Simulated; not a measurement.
Records of electronic-structure calculations.

```cif
data_hfge
_symmetry_space_group_name_H-M 'F-43m'
_symmetry_Int_Tables_number 216
_cell_length_a 6.0213
_cell_length_b 6.0213
_cell_length_c 6.0213
_cell_angle_alpha 90.000
_cell_angle_beta 90.000
_cell_angle_gamma 90.000
_cell_volume 218.31
loop_
_atom_site_label
_atom_site_type_symbol
_atom_site_symmetry_multiplicity
_atom_site_Wyckoff_symbol
_atom_site_fract_x
_atom_site_fract_y
_atom_site_fract_z
_atom_site_occupancy
Hf1 Hf 4 a 0.00000 0.00000 0.00000 1
Ge1 Ge 4 d 0.25000 0.25000 0.75000 1
_calc_subject 'Lattice dynamics of HfGe (model cell, started as zinc blende)'
_calc_method 'DFT PBEsol, scalar-relativistic, plane waves, PAW'
_calc_program 'unnamed code'
_calc_settings_of_one_run 'cutoff 420 eV, 12×12×12 k-mesh, 4×4×4 q-mesh, Gaussian occupations, smearing width 0.01 eV'
_calc_cost '4 runs, 15 min in all on 4 threads of Intel Xeon 6975P-C (Granite Rapids), shared host (the runs of this entry)'
_calc_notes 'The structure was built from a prototype and need not be the compound’s stable phase. The program’s warnings: phonon interpolation lacks quadrupole term and vibrations at or below zero. The program warns that the interpolation holds no quadrupole term, so branches close to Γ can be off in this crystal. So large a dielectric constant goes with a nearly closed gap, and the tensors of the field response are rough. Spin-orbit coupling is left out, which can matter for the heavy elements here. The starting cell was built on a prototype and not taken from a measurement, so the phase need not exist. With the macroscopic field of the longitudinal modes the top of the zone-centre spectrum lies at 227 cm⁻¹, against 204 cm⁻¹ without it. These are harmonic frequencies at zero temperature: anharmonic shifts, linewidths and thermal expansion are left out.'
_calc_space_group_after_relaxation_within_0p01_a 'F-43m'
_calc_volume_per_atom '27.3 Å³'
_calc_gap_on_the_k_mesh '0.0765 eV'
_calc_highest_optical_mode_at_the_zone_centre_no_lo_to_term '204 cm⁻¹'
_calc_top_of_the_zone_centre_spectrum_with_the_field '227 cm⁻¹'
_calc_lowest_optical_zone_centre_mode '204 cm⁻¹'
_calc_mean_high_frequency_dielectric_constant '47.9'
_calc_largest_born_charge_third_of_the_trace '5.22 e'
_calc_lowest_mode_on_the_q_mesh_acoustic_modes_at_gamma_apart '-13.3 cm⁻¹'
_calc_highest_frequency_on_the_path_or_at_a_solved_wavevector '229 cm⁻¹'
_calc_imaginary_modes_on_the_4x4x4_q_mesh 'yes'
```

```cif
data_inf
_symmetry_space_group_name_H-M 'P6_3/mmc'
_symmetry_Int_Tables_number 194
_cell_length_a 4.4586
_cell_length_b 4.4586
_cell_length_c 5.5567
_cell_angle_alpha 90.000
_cell_angle_beta 90.000
_cell_angle_gamma 120.000
_cell_volume 95.66
loop_
_atom_site_label
_atom_site_type_symbol
_atom_site_symmetry_multiplicity
_atom_site_Wyckoff_symbol
_atom_site_fract_x
_atom_site_fract_y
_atom_site_fract_z
_atom_site_occupancy
In1 In 2 c 0.33333 0.66667 0.25000 1
F1 F 2 d 0.66667 0.33333 0.25000 1
_calc_subject 'InF (model cell, started as layered BN type): phonons and vibrational spectra'
_calc_method 'DFT PBEsol, scalar-relativistic, plane waves, PAW'
_calc_program 'unnamed code'
_calc_settings_of_one_run 'cutoff 420 eV, 10×10×4 k-mesh, 2×2×1 q-mesh, fixed occupations'
_calc_cost '3 runs, 13 min in all on 4 threads of Intel Xeon 6975P-C (Granite Rapids), shared host (the runs of this entry)'
_calc_notes 'The structure was built from a prototype and need not be the compound’s stable phase. The program’s warnings: field response mesh resolution, phonon interpolation lacks quadrupole term and vibrations at or below zero. With the field response the log warns that the k mesh is coarse for the force constants too, so the frequencies may not be converged. The q mesh is too sparse to interpolate, so only the solved wavevectors are given. The program warns that the interpolation holds no quadrupole term, so branches close to Γ can be off in this crystal. The starting cell was built on a prototype and not taken from a measurement, so the phase need not exist. With the macroscopic field of the longitudinal modes the top of the zone-centre spectrum lies at 201 cm⁻¹, against 102 cm⁻¹ without it. These are harmonic frequencies at zero temperature: anharmonic shifts, linewidths and thermal expansion are left out.'
_calc_space_group_after_relaxation_within_0p01_a 'P6_3/mmc'
_calc_volume_per_atom '23.9 Å³'
_calc_gap_on_the_k_mesh '1.82 eV'
_calc_highest_optical_mode_at_the_zone_centre_no_lo_to_term '102 cm⁻¹'
_calc_top_of_the_zone_centre_spectrum_with_the_field '201 cm⁻¹'
_calc_lowest_optical_zone_centre_mode '-176 cm⁻¹'
_calc_mean_high_frequency_dielectric_constant '5.57'
_calc_largest_born_charge_third_of_the_trace '1.68 e'
_calc_lowest_mode_on_the_q_mesh_acoustic_modes_at_gamma_apart '-176 cm⁻¹'
_calc_imaginary_modes_on_the_2x2x1_q_mesh 'yes'
```

[Logs are printed without paths, hosts, clocks, repeated set-up lines and the standing remarks that a program may print on its own settings, such as how far it seeks lower states.]

[Hosts, paths, dates, database ids (printed as entryN), source tags and the programs' standing remarks are cut or masked in the printed files.]
